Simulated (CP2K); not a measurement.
# Inner-shell spectrum of methyl vinyl ether

Where do the core excitations of methyl vinyl ether lie (O K edge), and which settings decide that?

Method: linear-response TDDFT with core-valence separation, all-electron GAPW, in CP2K 2026.2.

## 1. Set-up

Bond lengths: C1–C2 1.333 Å, C2–O3 1.367 Å, O3–C4 1.425 Å, C1–H5 1.085 Å, C1–H6 1.084 Å, C2–H7 1.082 Å, C4–H8 1.094 Å, C4–H9 1.095 Å, C4–H10 1.095 Å. Angles: C1–C2–O3 121.5°, C1–C2–H7 122.4°, O3–C2–H7 116.1°, C2–C1–H5 120.7°, C2–C1–H6 121.1°, H5–C1–H6 118.2°, C2–O3–C4 112.5°, O3–C4–H8 108.1°, O3–C4–H9 110.8°, O3–C4–H10 110.8°, H8–C4–H9 108.3°, H8–C4–H10 108.3°, H9–C4–H10 110.4°.

## 2. Relaxing the start structure

The start structure is a rough guess, built from the bonding pattern.

Contents of run.inp:

```
&GLOBAL
  PROJECT mol
  RUN_TYPE GEO_OPT
  PRINT_LEVEL LOW
  PREFERRED_DIAG_LIBRARY SCALAPACK
&END GLOBAL
&MOTION
  &GEO_OPT
    OPTIMIZER BFGS
    MAX_ITER 60
    MAX_FORCE 6.0E-4
    MAX_DR 6.0E-3
    RMS_DR 3.0E-3
  &END GEO_OPT
&END MOTION
&FORCE_EVAL
  &DFT
    BASIS_SET_FILE_NAME BASIS_MOLOPT_UZH
    POTENTIAL_FILE_NAME POTENTIAL_UZH
    CHARGE 0
    &MGRID
      CUTOFF 320
      REL_CUTOFF 40
    &END MGRID
    &SCF
      EPS_SCF 1.0E-6
      MAX_SCF 60
    &END SCF
    &XC
      &XC_FUNCTIONAL PBE
      &END XC_FUNCTIONAL
    &END XC
  &END DFT
  &SUBSYS
    &CELL
      ABC 13 13 13
      PERIODIC XYZ
    &END CELL
    &TOPOLOGY
      &CENTER_COORDINATES
      &END CENTER_COORDINATES
    &END TOPOLOGY
    &COORD
      C     1.896400    0.031600   -0.435700
      C     0.675100   -0.190100    0.051100
      O    -0.444100    0.228500   -0.612600
      C    -1.622200    0.116200    0.180700
      H     2.031600    0.558700   -1.374300
      H     2.779500   -0.309300    0.092200
      H     0.507800   -0.718800    0.980200
      H    -2.464100    0.496400   -0.405000
      H    -1.536900    0.717900    1.092100
      H    -1.823000   -0.931000    0.431400
    &END COORD
    &KIND C
      BASIS_SET TZV2P-MOLOPT-PBE-GTH-q4
      POTENTIAL GTH-PBE-q4
    &END KIND
    &KIND O
      BASIS_SET TZV2P-MOLOPT-PBE-GTH-q6
      POTENTIAL GTH-PBE-q6
    &END KIND
    &KIND H
      BASIS_SET TZV2P-MOLOPT-PBE-GTH-q1
      POTENTIAL GTH-PBE-q1
    &END KIND
  &END SUBSYS
&END FORCE_EVAL
```

On the command line:

```sh
$ OMP_NUM_THREADS=2 cp2k.psmp -i run.inp -o run.out
```

Numbers of over 12 decimals in the logs are rounded to 6 here.

The log of the run:

```text
 [... set-up and first SCF ...]
    16 DIIS/Diag.  0.12E-05    1.5     0.00000081       -36.6155816991 -9.17E-13
  *** SCF run converged in    16 steps ***
  Electronic density on regular grids:        -24.0000000135       -0.0000000135
  Core density on regular grids:               23.9999999985       -0.0000000015
  Total charge density on r-space grids:       -0.0000000150
  Total charge density g-space grids:          -0.0000000150
  Overlap energy of the core charge distribution:               2.90219e-06
[...]
Total charge density on r-space grids:        0.0000000562
  Total charge density g-space grids:           0.0000000562
  Overlap energy of the core charge distribution:               2.54373e-06
  Self energy of the core charge distribution:                -89.974636
  Core Hamiltonian energy:                                     27.328124
  Hartree energy:                                              36.870309
  Exchange-correlation energy:                                -10.840564
  Total energy:                                               -36.616764
 ENERGY| Total FORCE_EVAL ( QS ) energy [hartree]            -36.616764
```

Run time: 6.3 min. Hardware: 2 threads of Arm Neoverse V1, shared host; peak memory 1.2 GiB.

The optimisation converged. Bond lengths (Å): C1–C2 1.338, C2–O3 1.372, O3–C4 1.436, C–H 1.087 to 1.102.

## 3. O K edge, PBEh(45%), aug-cc-pVDZ

One atom of each bonding pattern is excited: O3 (bonded to 2 C).

Contents of run.inp:

```
&GLOBAL
  PROJECT mol
  RUN_TYPE ENERGY
  PRINT_LEVEL LOW
  PREFERRED_DIAG_LIBRARY SCALAPACK
&END GLOBAL
&FORCE_EVAL
  &DFT
    BASIS_SET_FILE_NAME EMSL_BASIS_SETS
    POTENTIAL_FILE_NAME POTENTIAL
    AUTO_BASIS RI_XAS MEDIUM
    CHARGE 0
    &MGRID
      CUTOFF 300
      REL_CUTOFF 50
      NGRIDS 5
    &END MGRID
    &QS
      METHOD GAPW
    &END QS
    &POISSON
      PERIODIC NONE
      PSOLVER WAVELET
    &END POISSON
    &SCF
      SCF_GUESS ATOMIC
      EPS_SCF 1.0E-07
      MAX_SCF 60
    &END SCF
    &XC
      &XC_FUNCTIONAL
        &HYB_GGA_XC_PBEH
          _BETA 0.45
        &END HYB_GGA_XC_PBEH
      &END XC_FUNCTIONAL
      &HF
        FRACTION 0.45
        &MEMORY
          MAX_MEMORY 3600
        &END MEMORY
      &END HF
    &END XC
    &XAS_TDP
      &DONOR_STATES
        DEFINE_EXCITED BY_INDEX
        ATOM_LIST 3
        STATE_TYPES 1s
        N_SEARCH 4
        LOCALIZE
      &END DONOR_STATES
      TAMM_DANCOFF T
      N_EXCITED 30
      GRID O 150 200
      &KERNEL
        RI_REGION 3
        &XC_FUNCTIONAL
          &HYB_GGA_XC_PBEH
            _BETA 0.45
          &END HYB_GGA_XC_PBEH
        &END XC_FUNCTIONAL
        &EXACT_EXCHANGE
          FRACTION 0.45
        &END EXACT_EXCHANGE
      &END KERNEL
    &END XAS_TDP
    &LOCALIZE
    &END LOCALIZE
  &END DFT
  &SUBSYS
    &CELL
      ABC 14 14 14
      PERIODIC NONE
    &END CELL
    &TOPOLOGY
      &CENTER_COORDINATES
      &END CENTER_COORDINATES
    &END TOPOLOGY
    &COORD
      C     1.909822    0.034984   -0.480775
      C     0.695744   -0.151680    0.048899
      O    -0.450277    0.286301   -0.566277
      C    -1.646066    0.103980    0.208195
      H     2.048288    0.560115   -1.424215
      H     2.782810   -0.347644    0.041147
      H     0.545077   -0.676167    0.997826
      H    -2.479613    0.411399   -0.432109
      H    -1.629943    0.730874    1.113868
      H    -1.775841   -0.952162    0.493441
    &END COORD
    &KIND C
      BASIS_SET aug-cc-pVDZ
      POTENTIAL ALL
    &END KIND
    &KIND O
      BASIS_SET aug-cc-pVDZ
      POTENTIAL ALL
    &END KIND
    &KIND H
      BASIS_SET aug-cc-pVDZ
      POTENTIAL ALL
    &END KIND
  &END SUBSYS
&END FORCE_EVAL
```

The log of the run:

```text
[banner, memory and clock lines left out]
 [... set-up lines ...]
 [... banner ...]
 TOTAL NUMBERS AND MAXIMUM NUMBERS
  Total number of            - Atomic kinds:                                   3
                             - Atoms:                                         10
                             - Shell sets:                                    62
                             - Shells:                                        66
                             - Primitive Cartesian functions:                110
                             - Cartesian basis functions:                    154
                             - Spherical basis functions:                    146
  Maximum angular momentum of the orbital basis functions:                     2
 SCF PARAMETERS         Density guess:                                    ATOMIC
                        max_scf:                                              60
                        max_scf_history:                                       0
                        max_diis:                                              4
                        eps_scf:                                        1.00E-07
                        eps_scf_history:                                0.00E+00
                        eps_diis:                                       1.00E-01
                        eps_eigval:                                     1.00E-05
                        level_shift [a.u.]:                             0.000000
                        Mixing method:                           DIRECT_P_MIXING
                        No outer SCF
 Extrapolation method: initial_guess
 Number of electrons:                                                         32
 Number of occupied orbitals:                                                 16
 Number of molecular orbitals:                                                16
 Number of orbital functions:                                                146
 Number of independent orbital functions:                                    146
 SCF WAVEFUNCTION OPTIMIZATION
  Step     Update method      Time    Convergence         Total energy    Change
     1 P_Mix/Diag. 0.40E+00    9.4     0.62979014      -193.7555523746 -1.94E+02
     2 P_Mix/Diag. 0.40E+00    3.2     0.38821946      -193.2775014927  4.78E-01
     3 P_Mix/Diag. 0.40E+00    3.2     0.24389180      -193.0801544556  1.97E-01
     4 P_Mix/Diag. 0.40E+00    3.2     0.15280969      -192.9963520677  8.38E-02
     5 P_Mix/Diag. 0.40E+00    3.2     0.09542447      -192.9589683571  3.74E-02
     6 DIIS/Diag.  0.42E-02    3.2     0.06367217      -192.9413247672  1.76E-02
     7 DIIS/Diag.  0.12E-02    3.2     0.00164473      -192.9219826163  1.93E-02
     8 DIIS/Diag.  0.26E-02    3.2     0.00289210      -192.9219783928  4.22E-06
     9 DIIS/Diag.  0.18E-03    3.2     0.00054258      -192.9219841427 -5.75E-06
    10 DIIS/Diag.  0.11E-03    3.2     0.00023698      -192.9219842245 -8.18E-08
    11 DIIS/Diag.  0.18E-04    3.3     0.00001398      -192.9219842463 -2.18E-08
    12 DIIS/Diag.  0.56E-05    3.2     0.00001103      -192.9219842466 -2.58E-10
    13 DIIS/Diag.  0.41E-05    3.3     0.00000194      -192.9219842467 -4.64E-11
    14 DIIS/Diag.  0.20E-05    3.2     0.00000225      -192.9219842467 -1.01E-11
    15 DIIS/Diag.  0.39E-06    3.3     0.00000031      -192.9219842467 -3.07E-12
    16 DIIS/Diag.  0.32E-06    3.3     0.00000014      -192.9219842467 -4.83E-13
    17 DIIS/Diag.  0.97E-07    3.3     0.00000004      -192.9219842467  5.68E-14
  *** SCF run converged in    17 steps ***
  Electronic density on regular grids:        -24.5214824334        7.4785175666
  Core density on regular grids:               32.0000000000       -0.0000000000
  Hard and soft densities (Lebedev):         -160.7672530203     -153.2887351525
  Total Rho_soft + Rho1_hard - Rho1_soft      -32.0000003012
  Total charge density (r-space):              -0.0000003012
  Total Rho_soft + Rho0_soft (g-space):        -0.0000003592
  Overlap energy of the core charge distribution:               8.99608e-06
  Self energy of the core charge distribution:               -168.711204
  Core Hamiltonian energy:                                    -25.596863
  Hartree energy:                                              60.179220
  Exchange-correlation energy:                                 -6.588414
  Hartree-Fock Exchange energy:                               -11.629154
  GAPW| Exc from hard and soft atomic rho1:                    -8.618155
  GAPW| local Eh = 1 center integrals:                        -31.957423
  Total energy:                                              -192.921984
  !===========================================================================!
  !                              XAS TDP                                      !
  !    Starting TDDFPT driven X-rays absorption spectroscopy calculations     !
  !===========================================================================!
  # Create and initialize the XAS_TDP environment
 LOCALIZE| The spread relative to a set of orbitals is computed
 LOCALIZE| Orbitals to be localized: Those with index between          1 and        4
 LOCALIZE| Spread defined by the Berry phase operator
 LOCALIZE| Optimal unitary transformation generated by Jacobi algorithm
  XAS_TDP| Reference calculation: Restricted Closed-Shell Kohn-Sham
  XAS_TDP| Tamm-Dancoff Approximation (TDA): On
  XAS_TDP| Transition Dipole Representation: VELOCITY
  XAS_TDP| EPS_PGF_XAS: 1.0E-05 (= EPS_PGF_ORB)
  XAS_TDP| EPS_FILTER: 1.0E-10
  XAS_TDP| Radial Grid(s) Info: Kind,  na,  nr
                                   O, 150, 200
  XAS_TDP| RI Region's Radius:  3.00 Ang
  XAS_TDP| XC Kernel Functional(s) used for the kernel:
 [... set-up lines ...]
  XAS_TDP| Exact Exchange Kernel: Yes
  EXACT_EXCHANGE| Scale: 0.450
  EXACT_EXCHANGE| Potential : Coulomb
  EXACT_EXCHANGE| EPS_SCREENING: 1.0E-08
  XAS_TDP| Overlap matrix occupation:  1.00
  # Localizing core orbitals for better identification
    Spread Functional     sum_in -w_i ln(|z_in|^2)    sum_in w_i(1-|z_in|^2)
                          sum_in w_i(1-|z_in|^2)/n
    Initial Spread (Berry) :                 0.3502004729        0.3498978749
                                             0.0874744687
    Localization by iterative Jacobi rotation
    Localization  for spin   1 converged in      2 iterations
    Spread Functional     sum_in -w_i ln(|z_in|^2)    sum_in w_i(1-|z_in|^2)
                          sum_in w_i(1-|z_in|^2)/n
    Total Spread (Berry) :                   0.3487578819        0.3484579699
                                             0.0871144925
  # Diagonalize localized MOs wrt the KS matrix in the subspace of each excited
    atom for better donor state identification.
  # Assign the relevant subset of the    4  lowest energy MOs to excited atoms
                    Associated    Associated        Distance to   MO spread (Ang^2)
  Spin  MO index    atom index     atom kind    MO center (Ang)   -w_i ln(|z_ij|^2)
     1         1             3             O          1.130E-04           1.498E-02
  # Integrating the xc kernel on the atomic grids ...
      Excited atom, natoms in RI_REGION:
                 3                    9
  # Computing the RI 3-center Coulomb integrals ...
  # Computing the RI 3-center Exchange integrals for batch    1(/   1) of 1 atoms of kind: O
  # Start of calculations for donor state of type 1s for atom   3 of kind O
    The following localized MO(s) have been associated with the donor state(s)
    based on the overlap with the components of a minimal STO basis:
                                             Spin   MO index     overlap(sum)
                                                1          1          0.99617
    The next best overlap for spin 1 is 0.00000 for MO with index    1
    Mulliken population analysis retricted to the associated MO(s) yields:
                                                  Spin  MO index     charge
                                                     1         1      0.996
    Calculations done:
    First singlet XAS excitation energy (eV):                531.385830
  !===========================================================================!
  !     End of TDDFPT driven X-rays absorption spectroscopy calculations      !
  !===========================================================================!
 ENERGY| Total FORCE_EVAL ( QS ) energy [hartree]           -192.921984
```

Elapsed: 67 s, on 2 threads; peak memory 1.8 GiB.

146 basis functions. The leading line of an atom is its first one with 35 % of the strongest within 2.5 eV of its lowest line over the strength cut. The first lines with a strength over 0.0015, states within 0.01 eV together:

```
              atom  energy (eV)  states  strength, one atom
O3 (bonded to 2 C)       531.39       1              0.0098
                         531.85       1              0.0217
                         533.17       1              0.0037
                         533.59       1              0.0152
                         533.82       1              0.0054
                         534.40       1              0.0112
                         534.62       1              0.0136
```

On this uncorrected scale the thresholds (GW2X ionisation energy less its shift, from the run below) lie at O3 533.8 eV; lines above them are discretised continuum.

Broadened with Gaussians of full width 0.5 eV, alike atoms added (oscillator strength per eV; rows of zeros left out):

```
E (eV)    sum
531.00  0.004
531.25  0.016
531.50  0.026
531.75  0.041
532.00  0.034
532.25  0.009
532.50  0.002
532.75  0.003
533.00  0.008
533.25  0.016
533.50  0.032
533.75  0.031
534.00  0.016
534.25  0.025
534.50  0.048
534.75  0.039
535.00  0.014
535.25  0.007
535.50  0.008
535.75  0.010
536.00  0.010
536.25  0.012
536.50  0.012
536.75  0.007
537.00  0.016
537.25  0.028
537.50  0.016
537.75  0.004
538.00  0.001
539.00  0.001
539.25  0.002
539.50  0.003
539.75  0.003
540.00  0.005
```

## 4. GW2X correction, O K edge

Changed: GW2X switched on. The orbitals of the earlier run with this functional and basis are copied in, so most of the SCF is skipped.

Edit run.inp of step 3 so:

```diff
@@ -25,3 +25,3 @@
     &SCF
-      SCF_GUESS ATOMIC
+      SCF_GUESS RESTART
       EPS_SCF 1.0E-07
@@ -64,2 +64,4 @@
       &END KERNEL
+      &GW2X
+      &END GW2X
     &END XAS_TDP
```

The log of the run:

```text
 [... SCF ...]
 Total energy:                                              -192.921984
 [...]
  # Start of calculations for donor state of type 1s for atom   3 of kind O
    The following localized MO(s) have been associated with the donor state(s)
    based on the overlap with the components of a minimal STO basis:
                                             Spin   MO index     overlap(sum)
                                                1          1          0.99617
    The next best overlap for spin 1 is 0.00000 for MO with index    1
    Mulliken population analysis retricted to the associated MO(s) yields:
                                                  Spin  MO index     charge
                                                     1         1      0.996
    - GW2X correction for donor MO with spin  1 and MO index    1:
                             iteration                convergence (eV)
                                     1                       17.000141
                                     2                        4.621587
                                     3                        0.118404
                                     4                        0.000064
      Final GW2X shift for this donor MO (eV):   4.766483
    Calculations done:
    First singlet XAS excitation energy (eV):                536.152313
    Ionization potentials for XPS (GW2X):                    538.604027
  !===========================================================================!
  !     End of TDDFPT driven X-rays absorption spectroscopy calculations      !
  !===========================================================================!
 ENERGY| Total FORCE_EVAL ( QS ) energy [hartree]           -191.928826
```

It took 18 s on 2 threads; peak memory 1.7 GiB.

The closing ENERGY line (-191.929 Ha) differs from the SCF total energy (-192.922 Ha); it is printed after the GW2X step and isn't used here.

Against PBEh(45%) in aug-cc-pVDZ, the leading line moves by +4.76 eV, to 536.15 eV.

```
atom  GW2X shift (eV)  core ionisation energy (eV)  leading line (eV)  term value (eV)
  O3             4.77                       538.60             536.15             2.45
```

## 5. Another functional, O K edge

Changed: functional from PBEh(45%) to PBE0.

Edit run.inp of step 3 so:

```diff
@@ -32,3 +32,2 @@
         &HYB_GGA_XC_PBEH
-          _BETA 0.45
         &END HYB_GGA_XC_PBEH
@@ -36,3 +35,3 @@
       &HF
-        FRACTION 0.45
+        FRACTION 0.25
         &MEMORY
@@ -57,3 +56,2 @@
           &HYB_GGA_XC_PBEH
-            _BETA 0.45
           &END HYB_GGA_XC_PBEH
@@ -61,3 +59,3 @@
         &EXACT_EXCHANGE
-          FRACTION 0.45
+          FRACTION 0.25
         &END EXACT_EXCHANGE
```

The log of the run:

```text
 [... SCF ...]
 Total energy:                                              -192.905922
 [...]
  # Start of calculations for donor state of type 1s for atom   3 of kind O
    The following localized MO(s) have been associated with the donor state(s)
    based on the overlap with the components of a minimal STO basis:
                                             Spin   MO index     overlap(sum)
                                                1          1          0.99551
    The next best overlap for spin 1 is 0.00000 for MO with index    1
    Mulliken population analysis retricted to the associated MO(s) yields:
                                                  Spin  MO index     charge
                                                     1         1      0.996
    Calculations done:
    First singlet XAS excitation energy (eV):                522.445743
  !===========================================================================!
  !     End of TDDFPT driven X-rays absorption spectroscopy calculations      !
  !===========================================================================!
 ENERGY| Total FORCE_EVAL ( QS ) energy [hartree]           -192.905922
```

The job ended after 65 s (2 threads; peak memory 1.8 GiB).

Against PBEh(45%) in aug-cc-pVDZ, the leading line moves by -8.94 eV, to 522.45 eV; the strength of O3's goes from 0.0098 to 0.0073. The next line of O3 over the strength cut lies 0.91 eV higher, against 0.46.

(Continued in part 2 of 2.)

[Banner, clock and machine lines of the logs are left out without a mark of their own.]

[Logs are printed without paths, hosts, clocks, repeated set-up lines and the standing remarks that a program may print on its own settings, such as how far it seeks lower states.]

[Hosts, paths, dates, database ids (printed as entryN), source tags and the programs' standing remarks are cut or masked in the printed files.]
